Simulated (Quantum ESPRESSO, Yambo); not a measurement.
# WO2 (2H monolayer): Bethe-Salpeter spectra with Yambo, part 3 of 4

Wanted: excitons and ε₂ of WO2 (2H monolayer), with cost.

Quantum ESPRESSO 7.5 and Yambo 5.3.0; PBE and many-body steps on it, plane waves. Known limits of the many-body steps: not at the basis limit; no spin-orbit coupling; bindings not settled in the k mesh.

So far. Step 10 (Finite momentum (q 3)): The lowest state lies at 2.677 eV.

## (12) Window without empty bands

Level of this step: Bethe-Salpeter equation on PBE with a scissors shift, plane waves, norm-conserving pseudopotentials (Yambo).

Input file bse9.in:

```
optics
bss
bse
em1s
dipoles
rim_cut
rim_w
RandQpts= 3000000
RandGvec= 100 RL
CUTGeo= "slab z"
RandGvecW= 9 RL
Chimod= "HARTREE"
BSKmod= "SEX"
BSEmod= "resonant"
BSSmod= "d"
BSENGexx= 30 Ry
BSENGBlk= 6 Ry
% BSEQptR
 1 | 1 |
%
% BSEBands
 12 | 13 |
%
% BEnRange
 0 | 6 | eV
%
% BDmRange
 0.1 | 0.1 | eV
%
BEnSteps= 121
% BLongDir
 1 | 0 | 0 |
%
% BndsRnXs
 1 | 46 |
%
NGsBlkXs= 6 Ry
% LongDrXs
 1 | 1 | 0 |
%
% KfnQP_E
 1.466 | 1.0 | 1.0 |
%
WRbsWF
```

Run with:

```sh
$ OMP_NUM_THREADS=1 mpirun -n 4 yambo -F bse9.in -J bse9,bse2_W -C bse9 > bse9.log
```

The program printed:

```text
 Yambo, version 5.3.0

 [02] CORE Variables Setup
 =========================

  [... cell, symmetries and grids as in the set-up ...]

  [02.05] Energies & Occupations
  ==============================

  [X] === General ===
  [X] Electronic Temperature                        :  0.000000  0.000000 [eV K]
  [X] Bosonic    Temperature                        :  0.000000  0.000000 [eV K]
  [X] Finite Temperature mode                       : no
  [X] El. density                                   :  0.24923E+24 [cm-3]
  [X] Fermi Level                                   :  0.051032 [eV]

  [X] === Gaps and Widths ===
  [X] Conduction Band Min                           :  1.365551 [eV]
  [X] Valence Band Max                              :  0.000000 [eV]
  [X] Filled Bands                                  :  13
  [X] Empty Bands                                   :   14   84
  [X] Direct Gap                                    :  1.895810 [eV]
  [X] Direct Gap localized at k                     :  1
  [X] Indirect Gap                                  :  1.365551 [eV]
  [X] Indirect Gap between kpts                     :   1  12
  [X] Last valence band width                       :  2.213142 [eV]
  [X] 1st conduction band width                     :  1.799583 [eV]

 [03] Transferred momenta grid and indexing
 ==========================================

 IBZ Q-points                                      :  12
 BZ  Q-points                                      :   81

 K/Q-points units:
 rlu = crystal or reduced units; cc = cartesian coordinates; iku = interal k-units

 Q [ 1]         [rlu]:  0.000000  0.000000  0.000000
 Q [ 2]         [rlu]: -0.28403E-17  0.11111       0.0000
 Q [ 3]         [rlu]: -0.56806E-17  0.22222       0.0000
[...]
[QP_apply] Action to be applied: USER defined scissor

  [06.01]  QP corrections report
  ==============================

  [K+QP] === General ===
  [K+QP] Electronic Temperature                     :  0.000000  0.000000 [eV K]
  [K+QP] Bosonic    Temperature                     :  0.000000  0.000000 [eV K]
  [K+QP] Finite Temperature mode                    : no
  [K+QP] El. density                                :  0.24923E+24 [cm-3]
  [K+QP] Fermi Level                                :  0.000000 [eV]

  [K+QP] === Gaps and Widths ===
  [K+QP] Conduction Band Min                        :  1.365551 [eV]
  [K+QP] Valence Band Max                           :  0.000000 [eV]
  [K+QP] Filled Bands                               :  13
  [K+QP] Empty Bands                                :   14   84
  [K+QP] Direct Gap                                 :  1.895810 [eV]
  [K+QP] Direct Gap localized at k                  :  1
  [K+QP] Indirect Gap                               :  1.365551 [eV]
  [K+QP] Indirect Gap between kpts                  :   1  12
  [K+QP] Last valence band width                    :  2.213142 [eV]
  [K+QP] 1st conduction band width                  :  1.799583 [eV]

  [coarse-grid] Minimum Bare Gap        [ev]:  1.365551
  [coarse-grid] Minimum Gap Correction  [ev]:  0.000000

  Eqp @ K [ 1]
  -75.57760 -39.90122 -39.34062 -39.34062 -21.01933 -19.02742  -8.20951  -5.95342
  -5.953421 -4.516545 -4.516545 -3.531719  0.000000  1.895810  1.895810  2.852598
    2.92361   2.92361   5.77547   6.02164   7.29448   8.38697  10.54896  11.16181
[...]
Eqp @ K [ 2]
[...]
Eqp @ K [ 3]
[...]
Eqp @ K [ 8]
[...]
Eqp @ K [ 9]
[...]
5.03705  12.34634  12.47375  12.61955  12.73018  13.29668  13.61727  13.90342
   14.31435  14.67638  14.77717  15.25294  15.30150  15.50786  17.26325  17.29546

 [07] Dipoles
 ============

  [07.01] Setup: observables and procedures
  =========================================

[ERROR] STOP signal received while in[09.01.01] Transition pre-analysis @q1
[ERROR] The whole BSE has zero dimension !
```

The job ended (4 MPI ranks of Arm Neoverse V2, shared host).

The run stopped with an error.

The program's words: [ERROR] STOP signal received while in[09.01.01] Transition pre-analysis @q1 [ERROR] The whole BSE has zero dimension !

The fault put into this input: window without empty bands.

## (13) Empty states on the mesh, 12×12×1 mesh, 31 bands

This step: Quantum ESPRESSO 7.5; DFT, PBE, plane waves, norm-conserving pseudopotentials.

Input file pw.in:

```
&control
  calculation = 'nscf'
  prefix = 'x'
  outdir = 'o'
  pseudo_dir = 'pseudo'
/
&system
  ibrav = 0
  nat = 3
  ntyp = 2
  ecutwfc = 72.0
  nbnd = 31
  force_symmorphic = .true.
/
&electrons
  conv_thr = 1e-9
  electron_maxstep = 80
  diago_full_acc = .true.
  diago_thr_init = 5e-6
/
ATOMIC_SPECIES
  W 183.84 W.upf
  O 15.999 O.upf
CELL_PARAMETERS angstrom
  2.8338683982 -0.0000000000 0.0000000000
  -1.4169341991 2.4542020238 0.0000000000
  0.0000000000 0.0000000000 15.0000000000
ATOMIC_POSITIONS crystal
  W 0.3333333333 0.6666666667 0.5000000000
  O 0.6666666667 0.3333333333 0.5822991470
  O 0.6666666667 0.3333333333 0.4177008530
K_POINTS automatic
  12 12 1 0 0 0
```

Run with:

```sh
$ OMP_NUM_THREADS=1 mpirun -n 4 pw.x -nk 4 -in pw.in > pw.out
```

The program printed:

```text
[banner, memory and clock lines left out]
Program PWSCF v.7.5 starts

     Atomic positions and unit cell read from directory:
     o/x.save/

     Message from routine setup:
     using ibrav=0 with symmetry is DISCOURAGED, use correct ibrav instead

     G-vector sticks info

     bravais-lattice index     =            0
     lattice parameter (alat)  =       5.3552  a.u.
     unit-cell volume          =     704.0084 (a.u.)^3
     number of atoms/cell      =            3
     number of atomic types    =            2
     number of electrons       =        26.00
[...]
k = 0.0000 0.0962 0.0000 (  7265 PWs)   bands (ev):

[...]
14.9204  16.6092  17.8898  19.2834  20.5759  20.8966  21.9814

          k = 0.0000 0.1925 0.0000 (  7273 PWs)   bands (ev):

[...]
-5.3858  -5.2096  -4.9376  -3.1753  -0.8300   2.1111   2.4188   2.7469
     3.6281   4.4891   6.5649   6.8062   8.0932   9.3550  11.8525  11.9117
    15.4076  16.5304  17.2920  18.1472  21.1250  21.1386  21.5594

          k = 0.0000 0.2887 0.0000 (  7239 PWs)   bands (ev):

     [... further k-points ...]

     highest occupied, lowest unoccupied level (ev):     0.0510    1.4166

     XML data file, pseudopotentials, collected wavefunctions
```

Wall time 6.9 s (4 MPI ranks); peak memory 0.33 GiB; 27 s of CPU time.

Numbers from this step:

| Property | Result |
| --- | --- |
| gap | 1.366 eV |
| k of the valence top | 0, 0, 0 |
| k of the conduction bottom | 0.3333, 0.3333, 0 |
| least direct gap | 1.896 eV |
| k points computed | 19 |
| lowest point of the top converged band, above the valence top | 17.04 eV |

On this mesh the gap is 1.366 eV.

## (14) Conversion and set-up

This step: Yambo 5.3.0; conversion and set-up on PBE, plane waves, norm-conserving pseudopotentials.

Run with:

```sh
$ (cd o/x.save; p2y > p2y.log; mv SAVE ../..); yambo > setup.log
```

The program printed:

```text
 Yambo, version 5.3.0

 [02] CORE Variables Setup
 =========================

  [02.01] Unit cells
  ==================

  Cell kind             :  HCP
  Atoms in the cell     :  W  O
  number of W  atoms    :  1
  number of O  atoms    :  2

  List of atomic masses
  Mass of W     :  183.8400
  Mass of O     :  15.99900

  List of atomic coordinates    : [cc]
  W1       : -0.26776E-09   3.0918       14.173      order 1
  O1       :   2.67762   1.54592  16.50579  order 2
  O2       :   2.67762   1.54592  11.84010  order 3

[...]
rlu = crystal or reduced units; cc = cartesian coordinates; iku = interal k-units

 Q [ 1]         [rlu]:  0.000000  0.000000  0.000000
 Q [ 2]         [rlu]: -0.21302E-17  0.83333E-01   0.0000
 Q [ 3]         [rlu]: -0.42605E-17  0.16667       0.0000
[...]
Q [ 8]         [rlu]:  0.083333  0.083333  0.000000
 Q [ 9]         [rlu]:  0.083333  0.166667  0.000000
 Q [10]         [rlu]:  0.083333  0.250000  0.000000
     [... 7 further rows ...]
 Q [18]         [rlu]:  0.250000  0.333333  0.000000
 Q [19]         [rlu]:  0.333333  0.333333  0.000000

  [03.01] X indexes
  =================

   [03.01.01] Sigma indexes
   ========================

 [06] Game Over & Game summary
```

## (15) k mesh (12×12×1)

This step: Bethe-Salpeter equation on PBE with a scissors shift, plane waves, norm-conserving pseudopotentials.

Input file bse10.in:

```
optics
bss
bse
em1s
dipoles
rim_cut
rim_w
RandQpts= 3000000
RandGvec= 100 RL
CUTGeo= "slab z"
RandGvecW= 9 RL
Chimod= "HARTREE"
BSKmod= "SEX"
BSEmod= "resonant"
BSSmod= "d"
BSENGexx= 30 Ry
BSENGBlk= 4 Ry
% BSEQptR
 1 | 1 |
%
% BSEBands
 12 | 18 |
%
% BEnRange
 0 | 7 | eV
%
% BDmRange
 0.1 | 0.1 | eV
%
BEnSteps= 141
% BLongDir
 1 | 0 | 0 |
%
% BndsRnXs
 1 | 31 |
%
NGsBlkXs= 4 Ry
% LongDrXs
 1 | 1 | 0 |
%
% KfnQP_E
 1.466 | 1.0 | 1.0 |
%
WRbsWF
```

Run with:

```sh
$ OMP_NUM_THREADS=1 mpirun -n 4 yambo -F bse10.in -J bse10 -C bse10 > bse10.log
```

The program printed:

```text
 Yambo, version 5.3.0

 [02] CORE Variables Setup
 =========================

  [... cell, symmetries and grids as in the set-up ...]

  [02.05] Energies & Occupations
  ==============================

  [X] === General ===
  [X] Electronic Temperature                        :  0.000000  0.000000 [eV K]
  [X] Bosonic    Temperature                        :  0.000000  0.000000 [eV K]
  [X] Finite Temperature mode                       : no
  [X] El. density                                   :  0.24923E+24 [cm-3]
[...]
< -Wc [G = 5,G`=0] > 0.358606E-4  0.00000 * < -Wc [G = 6,G`=0] > 0.120217E-4  0.00000
     < -Wc [G = 7,G`=0] > 0.120217E-4  0.00000 * < -Wc [G = 8,G`=0] >-0.664226E-5  0.00000
     < -Wc [G = 9,G`=0] >-0.664226E-5  0.00000

    [09.01.05.04] Screened interaction header I/O
    =============================================

    [09.01.05.05] Main kernel loop
    ==============================

    [09.01.05.06] Wave-Function Phases
    ==================================

    [BSE] WF phases found       :  88.47118 [o/o]

   [09.01.06] BSE solver(s) @q1
   ============================

   [09.01.07] Diago Solver @q1
   ===========================

 [12] Game Over & Game summary
```

This step gave:

| Quantity | Value |
| --- | --- |
| transitions in the window | 1440 |
| direct gap of the transition levels | 3.362 eV |
| lowest state | 2.451 eV |
| first strong exciton (over a fiftieth of the strongest listed) | 2.451 eV |
| binding of the lowest state below the direct gap | 0.9105 eV |

The lowest state lies at 2.451 eV, 0.910 eV under the direct gap.

The Im polarisability of the sheet has structure finer than the step of the table below, so its rows give means over 0.25 eV, whole bins alone (the curve runs from 0 to 7 eV). Peaks (eV: height): BSE 2.450: 12.0, 3.600: 14.3, 4.050: 17.8, 4.600: 14.6, 4.850: 14.6, 6.200: 7.15; no electron-hole interaction 3.650: 8.97, 4.400: 9.88, 5.000: 17.9, 5.450: 9.88, 5.900: 17.2, 6.200: 13.4.

Sheet polarisability (bohr); field along x; broadening 0.1 eV; transition window only. Limits: finite bands, cutoff and mesh; no spin-orbit coupling; exciton not shown settled in the k mesh. The Im polarisability of the sheet by photon energy; means over each step:

| photon energy (eV) | BSE | no electron-hole interaction |
| --- | --- | --- |
| 0.25 | 0.0868 | 0.0458 |
| 0.50 | 0.103 | 0.0513 |
| 0.75 | 0.124 | 0.0579 |
| 1.00 | 0.155 | 0.0661 |
| 1.25 | 0.202 | 0.0763 |
| 1.50 | 0.279 | 0.0895 |
| 1.75 | 0.433 | 0.107 |
| 2.00 | 0.854 | 0.131 |
| 2.25 | 3.35 | 0.166 |
| 2.50 | 8.67 | 0.223 |
| 2.75 | 5.93 | 0.330 |
| 3.00 | 2.89 | 0.607 |
| 3.25 | 5.11 | 2.08 |
| 3.50 | 10.1 | 4.87 |
| 3.75 | 7.54 | 6.74 |
| 4.00 | 13.5 | 3.66 |
| 4.25 | 9.73 | 6.08 |
| 4.50 | 10.4 | 7.08 |
| 4.75 | 11.9 | 5.35 |
| 5.00 | 10.9 | 13.3 |
| 5.25 | 6.72 | 6.66 |
| 5.50 | 5.78 | 7.83 |
| 5.75 | 3.37 | 11.2 |
| 6.00 | 3.85 | 12.7 |
| 6.25 | 5.73 | 11.1 |
| 6.50 | 2.33 | 6.22 |
| 6.75 | 1.69 | 4.73 |

## (16) Empty states on the mesh, 15×15×1 mesh, 31 bands

This step: Quantum ESPRESSO 7.5; DFT, PBE, plane waves, norm-conserving pseudopotentials.

pw.in, as its differences from that of step 13:

```diff
@@ -32,2 +32,2 @@
 K_POINTS automatic
-  12 12 1 0 0 0
+  15 15 1 0 0 0
```

Run with:

```sh
$ OMP_NUM_THREADS=1 mpirun -n 4 pw.x -nk 4 -in pw.in > pw.out
```

The program printed:

```text
[banner, memory and clock lines left out]
Program PWSCF v.7.5 starts

     Atomic positions and unit cell read from directory:
     o/x.save/

     Message from routine setup:
     using ibrav=0 with symmetry is DISCOURAGED, use correct ibrav instead

     G-vector sticks info

     bravais-lattice index     =            0
     lattice parameter (alat)  =       5.3552  a.u.
     unit-cell volume          =     704.0084 (a.u.)^3
     number of atoms/cell      =            3
     number of atomic types    =            2
     number of electrons       =        26.00
[...]
k = 0.0000 0.0770 0.0000 (  7263 PWs)   bands (ev):

[...]
14.8611  16.5473  18.1153  19.4375  20.5015  20.7566  22.1026

          k = 0.0000 0.1540 0.0000 (  7271 PWs)   bands (ev):

[...]
-5.5595  -5.0113  -4.7864  -3.2112  -0.5413   2.0431   2.2714   2.7610
     3.4168   3.9668   6.3012   6.5570   7.8304   9.0666  11.4327  11.6711
    15.1764  16.7631  17.2905  18.6556  20.8787  21.1887  21.7118

          k = 0.0000 0.2309 0.0000 (  7241 PWs)   bands (ev):

     [... further k-points ...]

     highest occupied, lowest unoccupied level (ev):     0.0510    1.4166

     XML data file, pseudopotentials, collected wavefunctions
```

Elapsed: 9.3 s, on 4 MPI ranks; peak memory 0.33 GiB.

Numbers from this step:

```
gap                                                           : 1.366 eV
k of the valence top                                          : 0, 0, 0
k of the conduction bottom                                    : 0.3333, 0.3333, 0
least direct gap                                              : 1.896 eV
k points computed                                             : 27
lowest point of the top converged band, above the valence top : 16.87 eV
```

On this mesh the gap is 1.366 eV.

## (17) Conversion and set-up

This step: Yambo 5.3.0; conversion and set-up on PBE, plane waves, norm-conserving pseudopotentials.

Run with:

```sh
$ (cd o/x.save; p2y > p2y.log; mv SAVE ../..); yambo > setup.log
```

The program printed:

```text
 Yambo, version 5.3.0

 [02] CORE Variables Setup
 =========================

  [02.01] Unit cells
  ==================

  Cell kind             :  HCP
  Atoms in the cell     :  W  O
  number of W  atoms    :  1
  number of O  atoms    :  2

  List of atomic masses
  Mass of W     :  183.8400
  Mass of O     :  15.99900

  List of atomic coordinates    : [cc]
  W1       : -0.26776E-09   3.0918       14.173      order 1
  O1       :   2.67762   1.54592  16.50579  order 2
  O2       :   2.67762   1.54592  11.84010  order 3

[...]
rlu = crystal or reduced units; cc = cartesian coordinates; iku = interal k-units

 Q [ 1]         [rlu]:  0.000000  0.000000  0.000000
 Q [ 2]         [rlu]: -0.17042E-17  0.66667E-01   0.0000
 Q [ 3]         [rlu]: -0.34084E-17  0.13333       0.0000
[...]
Q [ 8]         [rlu]: -0.11929E-16  0.46667       0.0000
 Q [ 9]         [rlu]:  0.066667  0.066667  0.000000
 Q [10]         [rlu]:  0.066667  0.133333  0.000000
     [... 15 further rows ...]
 Q [26]         [rlu]:  0.266667  0.333333  0.000000
 Q [27]         [rlu]:  0.333333  0.333333  0.000000

  [03.01] X indexes
  =================

   [03.01.01] Sigma indexes
   ========================

 [06] Game Over & Game summary
```

## (18) k mesh (15×15×1)

This step: Bethe-Salpeter equation on PBE with a scissors shift, plane waves, norm-conserving pseudopotentials.

bse11.in, as its differences from bse10.in of step 15:

```diff
@@ -24,3 +24,3 @@
 % BEnRange
- 0 | 7 | eV
+ 0 | 6 | eV
 %
@@ -29,3 +29,3 @@
 %
-BEnSteps= 141
+BEnSteps= 121
 % BLongDir
```

Run with:

```sh
$ OMP_NUM_THREADS=1 mpirun -n 4 yambo -F bse11.in -J bse11 -C bse11 > bse11.log
```

The program printed:

```text
 Yambo, version 5.3.0

 [02] CORE Variables Setup
 =========================

  [... cell, symmetries and grids as in the set-up ...]

  [02.05] Energies & Occupations
  ==============================

  [X] === General ===
  [X] Electronic Temperature                        :  0.000000  0.000000 [eV K]
  [X] Bosonic    Temperature                        :  0.000000  0.000000 [eV K]
  [X] Finite Temperature mode                       : no
  [X] El. density                                   :  0.24923E+24 [cm-3]
[...]
< -Wc [G = 5,G`=0] > 0.176476E-4  0.00000 * < -Wc [G = 6,G`=0] > 0.109706E-4  0.00000
     < -Wc [G = 7,G`=0] > 0.109706E-4  0.00000 * < -Wc [G = 8,G`=0] >-0.386521E-5  0.00000
     < -Wc [G = 9,G`=0] >-0.386521E-5  0.00000

    [09.01.05.04] Screened interaction header I/O
    =============================================

    [09.01.05.05] Main kernel loop
    ==============================

    [09.01.05.06] Wave-Function Phases
    ==================================

    [BSE] WF phases found       :  91.88713 [o/o]

   [09.01.06] BSE solver(s) @q1
   ============================

   [09.01.07] Diago Solver @q1
   ===========================

 [12] Game Over & Game summary
```

Numbers from this step:

| Item | Value |
| --- | --- |
| transitions in the window | 2250 |
| direct gap of the transition levels | 3.362 eV |
| lowest state | 2.493 eV |
| first strong exciton (over a fiftieth of the strongest listed) | 2.493 eV |
| binding of the lowest state below the direct gap | 0.8685 eV |

The lowest state lies at 2.493 eV, 0.868 eV under the direct gap.

The Im polarisability of the sheet has structure finer than the step of the table below, so its rows give means over 0.25 eV, whole bins alone (the curve runs from 0 to 6 eV). Peaks (eV: height): BSE 2.500: 13.2, 3.650: 15.5, 4.000: 12.7, 4.450: 14.4; no electron-hole interaction 3.550: 7.68, 4.050: 6.55, 4.500: 7.93, 4.800: 13.4, 5.200: 9.39, 5.550: 11.4.

Sheet polarisability (bohr); field along x; broadening 0.1 eV; transition window only. Limits: finite bands, cutoff and mesh; no spin-orbit coupling; exciton not shown settled in the k mesh. Im polarisability of the sheet against photon energy; means over each step:

```csv
photon energy (eV),BSE,no electron-hole interaction
0.25,0.0855,0.0458
0.50,0.101,0.0513
0.75,0.122,0.0579
1.00,0.152,0.0661
1.25,0.196,0.0763
1.50,0.269,0.0894
1.75,0.411,0.107
2.00,0.777,0.131
2.25,2.65,0.166
2.50,9.56,0.223
2.75,4.82,0.329
3.00,3.85,0.598
3.25,4.73,1.96
3.50,7.49,5.88
3.75,12.1,4.69
4.00,10.9,5.71
4.25,7.93,4.72
4.50,12.6,6.85
4.75,12.2,9.73
5.00,10.1,6.98
5.25,7.40,8.39
5.50,5.68,9.86
5.75,3.78,10.2
```

## (19) Empty states on the mesh, 18×18×1 mesh, 31 bands

This step: Quantum ESPRESSO 7.5; DFT, PBE, plane waves, norm-conserving pseudopotentials.

pw.in, as its differences from that of step 16:

```diff
@@ -32,2 +32,2 @@
 K_POINTS automatic
-  15 15 1 0 0 0
+  18 18 1 0 0 0
```

Run with:

```sh
$ OMP_NUM_THREADS=1 mpirun -n 4 pw.x -nk 4 -in pw.in > pw.out
```

The program printed:

```text
[banner, memory and clock lines left out]
Program PWSCF v.7.5 starts

     Atomic positions and unit cell read from directory:
     o/x.save/

     Message from routine setup:
     using ibrav=0 with symmetry is DISCOURAGED, use correct ibrav instead

     G-vector sticks info

     bravais-lattice index     =            0
     lattice parameter (alat)  =       5.3552  a.u.
     unit-cell volume          =     704.0084 (a.u.)^3
     number of atoms/cell      =            3
     number of atomic types    =            2
     number of electrons       =        26.00
[...]
k = 0.0000 0.0642 0.0000 (  7263 PWs)   bands (ev):

[...]
14.8289  16.5119  18.2577  19.5220  20.4604  20.6622  22.1324

          k = 0.0000 0.1283 0.0000 (  7269 PWs)   bands (ev):

[...]
-5.6596  -4.8817  -4.6961  -3.2534  -0.3678   2.0102   2.1783   2.7938
     3.2914   3.6628   6.1572   6.4168   7.6849   8.8950  11.1892  11.5353
    15.0484  16.7207  17.5181  18.9610  20.7311  21.0957  21.8169

          k = 0.0000 0.1925 0.0000 (  7273 PWs)   bands (ev):

     [... further k-points ...]

     highest occupied, lowest unoccupied level (ev):     0.0510    1.4166

     XML data file, pseudopotentials, collected wavefunctions
```

Run time: 13 s. Hardware: 4 MPI ranks; peak memory 0.33 GiB.

Numbers from this step:

| Property | Result |
| --- | --- |
| gap | 1.366 eV |
| k of the valence top | 0, 0, 0 |
| k of the conduction bottom | 0.3333, 0.3333, 0 |
| least direct gap | 1.896 eV |
| k points computed | 37 |
| lowest point of the top converged band, above the valence top | 16.80 eV |

On this mesh the gap is 1.366 eV.

[end of part 3 of 4]

[Paths, hosts, dates, memory and timing lines, banners, echoed tables and standing remarks are left out of the program output.]

[Logs are printed without paths, hosts, clocks, repeated set-up lines and the standing remarks that a program may print on its own settings, such as how far it seeks lower states.]

[Runs of the session that timed out or met a known fault of the program may be left out.]

[Hosts, paths, dates, database ids (printed as entryN), source tags and the programs' standing remarks are cut or masked in the printed files.]
